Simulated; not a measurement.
# Band line-up and gap of a 1T-SnS₂ / H-SiSi-Cl bilayer from the electron-affinity rule

## Problem

A bilayer that holds electrons in one sheet and holes in the other can separate charge in a photodetector or a solar cell. Before computing such a stack, a designer would like to predict its line-up from the two free sheets.

Here the lower sheet, $a$, is 1T-SnS₂. The upper sheet, $b$, is chair-type silicene with hydrogen on one face and chlorine on the other. They are stacked in the AB arrangement. The stack is hypothetical: not every layer in it is known as a free sheet, and the cells were built from a structure type and relaxed. All data are computed. Energies of each free sheet are counted from its own Fermi level.

| quantity | symbol | value | unit | origin |
| --- | --- | --- | --- | --- |
| vacuum level on the top face of the free 1T-SnS₂ monolayer, above its Fermi level | $W_a$ | 5.966 | eV | computed [1] |
| its valence edge against the Fermi level | $E_{v,a}$ | −0.8021 | eV | computed [1] |
| its conduction edge against the Fermi level | $E_{c,a}$ | 0.7696 | eV | computed [1] |
| vacuum level on the bottom face of the free H-SiSi-Cl chair monolayer, above its Fermi level | $W_b$ | 5.067 | eV | computed [1] |
| its valence edge against the Fermi level | $E_{v,b}$ | −0.9295 | eV | computed [1] |
| its conduction edge against the Fermi level | $E_{c,b}$ | 0.9424 | eV | computed [1] |
| vacuum level above less vacuum level below, the stack | $\Delta_s$ | −1.230 | eV | computed [1] |
| vacuum level above less vacuum level below, the free 1T-SnS₂ sheet | $\Delta_a$ | 0 | eV | computed [1] |
| vacuum level above less vacuum level below, the free H-SiSi-Cl chair sheet | $\Delta_b$ | −1.112 | eV | computed [1] |
| smallest direct gap of the stack on the band path (the reference below is the smallest gap of any kind) | $E_g^{dir}$ | 1.034 | eV | computed [1] |
| share of the upper sheet in the states just inside the stack's valence edge, from the broadened local density of states | $w_v$ | 1.0 | – | computed [1] |
| share of the upper sheet in the states just inside the stack's conduction edge, from the broadened local density of states | $w_c$ | 0.0051 | – | computed [1] |
| lattice constant of free 1T-SnS₂ | $a_a$ | 3.666 | Å | computed [1] |
| lattice constant of free H-SiSi-Cl chair | $a_b$ | 3.876 | Å | computed [1] |
| common lattice constant of the stack | $a_s$ | 3.768 | Å | computed [1] |

[1] Computed: unnamed code, plane-wave DFT, PBE-D3(BJ), built-in PAW.

1. Show how a sheet's charge fixes the difference between the vacuum levels on its two sides, and how contact changes that difference.
2. Derive the band offsets and the gap by Anderson's rule, and evaluate them.
3. Find the interface dipole step and correct the gap for it.
4. Compare both estimates with the bands of the relaxed bilayer, and find the likely cause of any miss.

## Solution

### Vacuum levels on the two sides of a sheet

Let $\rho(z)$ be the charge density averaged over the plane, and $V(z)$ the electrostatic potential energy of an electron, with $e>0$. Poisson's equation reads

$$\frac{d^2V}{dz^2}=\frac{e}{\varepsilon_0}\,\rho(z).$$

With no field below the layer, one integration gives

$$\frac{dV}{dz}=\frac{e}{\varepsilon_0}\,Q(z),\qquad Q(z)=\int_{-\infty}^{z}\rho(z')\,dz'.$$

The layer is neutral, so $Q$ vanishes on both sides of it. A second integration, by parts, gives the vacuum level above less that below:

$$\Delta=\frac{e}{\varepsilon_0}\int_{-\infty}^{\infty}Q\,dz=\frac{e}{\varepsilon_0}\Big[zQ\Big]_{-\infty}^{\infty}-\frac{e}{\varepsilon_0}\int_{-\infty}^{\infty}z\rho\,dz=-\frac{e}{\varepsilon_0}\int_{-\infty}^{\infty}z\rho\,dz.$$

A sheet with a dipole therefore has two vacuum levels. The one that matters here is on the face turned towards the other sheet.

For the stack, write $\rho_s=\rho_a+\rho_b+\rho'$, where $\rho'$ is every change from the free sheets. The integral is linear, so

$$\Delta_s=\Delta_a+\Delta_b+\delta,\qquad \delta=-\frac{e}{\varepsilon_0}\int_{-\infty}^{\infty}z\rho'\,dz.$$

This is exact. Reading $\delta$ as a step located between the two layers is an approximation.

### Edges tied to the shared vacuum level

Far apart, the neutral sheets share the vacuum level $E_0$ of the space between them. With $W$ the vacuum level on the facing side, the ionisation energy and electron affinity are

$$I=W-E_v,\qquad \chi=W-E_c,$$

and the arbitrary position of the Fermi level in each gap cancels. For SnS₂,

$$I_a=5.966-(-0.8021)=6.768\ \text{eV},$$
$$\chi_a=5.966-0.7696=5.196\ \text{eV}.$$

For H-SiSi-Cl,

$$I_b=5.067-(-0.9295)=5.997\ \text{eV},$$
$$\chi_b=5.067-0.9424=4.125\ \text{eV}.$$

### Offsets and gap by Anderson's rule

On the common scale the edges lie at $E_0-I$ and $E_0-\chi$. Anderson's approximation is that contact leaves them there. The edges of the upper sheet then lie above those of the lower by

$$\Delta E_v=(E_0-I_b)-(E_0-I_a)=I_a-I_b=6.768-5.997=0.771\ \text{eV},$$
$$\Delta E_c=(E_0-\chi_b)-(E_0-\chi_a)=\chi_a-\chi_b=5.196-4.125=1.07\ \text{eV}.$$

Both offsets are positive, so the line-up is staggered (type II), with holes in H-SiSi-Cl and electrons in SnS₂. The gap runs from the highest valence edge to the lowest conduction edge:

$$E_g^{A}=(E_0-\max\chi)-(E_0-\min I)=\min I-\max\chi,$$
$$E_g^{A}=I_b-\chi_a=5.997-5.196=0.801\ \text{eV}.$$

The choice of face is essential. The vacuum level on the outer face of H-SiSi-Cl is 1.112 eV lower, and using it would wrongly give overlapping bands.

### The interface dipole

The part of the stack's vacuum step not present in the free sheets is

$$\delta=\Delta_s-\Delta_a-\Delta_b=(-1.230)-0-(-1.112)=-0.118\ \text{eV}.$$

The sign is that of electrons moving down towards SnS₂, which has the larger affinity. If the whole step lies between the two layers, the upper valence edge moves to $E_0+\delta-I_b$, and

$$E_g^{A+\delta}=I_b-\chi_a-\delta=5.997-5.196-(-0.118)=0.919\ \text{eV}.$$

Part of $\delta$ need not be interfacial. At a fixed dipole moment per cell, $\Delta_b$ varies as one over the cell area, hence as $a^{-2}$. Compressing H-SiSi-Cl by nearly 3 per cent to the common lattice would strengthen its own step by roughly 0.06 eV, about half of $\delta$. The interfacial correction may thus be smaller than the full $\delta$.

### Comparison with the bilayer's bands

| quantity | estimate | reference | unit | estimate less reference |
| --- | --- | --- | --- | --- |
| gap of the stack, Anderson's rule; reference: bands of the relaxed bilayer | 0.801 | 0.505 (a) | eV | +0.296 |
| gap of the stack, rule plus dipole step; same reference | 0.919 | 0.505 (a) | eV | +0.414 |

(a) Full calculation, as in [1].

The reference is a fuller calculation at the same level of theory, not a measurement. Anderson's rule overshoots its gap by 0.296 eV, more than half of the gap itself. The dipole step mends nothing: it raises the miss to 0.414 eV.

The line-up itself is confirmed. The upper sheet's share is $w_v=1.0$ near the valence edge and $w_c=0.0051$ near the conduction edge. The edges also keep their valleys, Γ for the valence edge and M for the conduction edge, so a change of valley doesn't explain the miss. The gap is indirect; the smallest direct gap on the band path, 1.034 eV, is a different quantity from the one estimated here.

**Hybridisation** can be bounded from these shares. If a state couples by $t$ to a level of the other sheet a distance $D$ away, with $t\ll D$, perturbation theory gives an admixed weight $w\approx t^2/D^2$ and a shift $t^2/D\approx wD$. For $D$ of about 3 eV, a rough size, the conduction edge shifts by only some 0.02 eV. Rounding of $w_v$ could hide a weight of 0.05, hence at most about 0.15 eV at the valence edge. Together these come to less than half of the 0.414 eV left after the dipole step. The shares are averages over states near each edge and $D$ is only a rough size, so this is an argument rather than a proof, but it makes hybridisation unlikely to be the main cause.

**Strain** is the stronger suspect. The common lattice stretches SnS₂ by 0.102 Å and compresses H-SiSi-Cl by 0.108 Å, nearly 3 per cent each. Band edges commonly move by tens of meV or more per per cent, so the two sheets together could supply 0.3 to 0.4 eV. The full calculation shows that, against the vacuum level on its outer face, the valence edge of H-SiSi-Cl lies about 0.3 eV higher in the stack than in the free layer, and the conduction edge of SnS₂ about 0.1 eV lower. Both shifts narrow the gap. That they add up to the miss left after the dipole step holds by construction; what they show is that the larger part comes from H-SiSi-Cl. They contain strain, hybridisation and any part of $\delta$ that lies inside a sheet; evaluating the edges and vacuum levels of free sheets held at $a_s$ would single out the strain.

For this pair the rule is therefore reliable for the type of line-up, whose offsets exceed the miss, but not for the size of the gap. Estimate and reference also share a semilocal functional that makes gaps too small, so their comparison does not test the gap of a real sample.

### Range of validity

- **Temperature:** the thermal energy must be well below the gap, as it is at room temperature. Lattice vibrations still shift the edges, and a fine prediction needs electron–phonon corrections.
- **Size:** both layers must be much wider than their spacing. In small flakes, confinement and the stray field of the finite dipole layer take over.
- **Doping and charge transfer:** both layers must stay nearly neutral. Charges $\pm en$ per area at spacing $d$ give, by the integral above, a step of size $e^2nd/\varepsilon_0$. For a spacing of a few ångström this reaches 0.1 eV at $n$ of order $10^{12}\ \text{cm}^{-2}$. Beyond that, or if $\min I<\max\chi$, charge and potential must be solved together.
- **Coupling and strain:** the rule needs $t\ll D$ and nearly matched lattices. Strong coupling calls for the bands of the whole stack; mismatch calls at least for edges of the strained sheets.

Measured cost of this study's runs, whether or not they are used above (SCF, bands and DOS, PBE-D3(BJ), k-mesh 18×18×1, cutoff 420 eV), on shared hosts:

| formula | atoms | hardware | wall time |
| --- | --- | --- | --- |
| Si2SnHS2Cl | 7 | 4 threads of Arm Neoverse V2 | 33 s |
| SnS2 | 3 | 2 threads of AMD EPYC 9R45 (Zen 5) | 3.8 s |
| Si2HCl | 4 | 2 threads of Arm Neoverse V1 | 12 s |
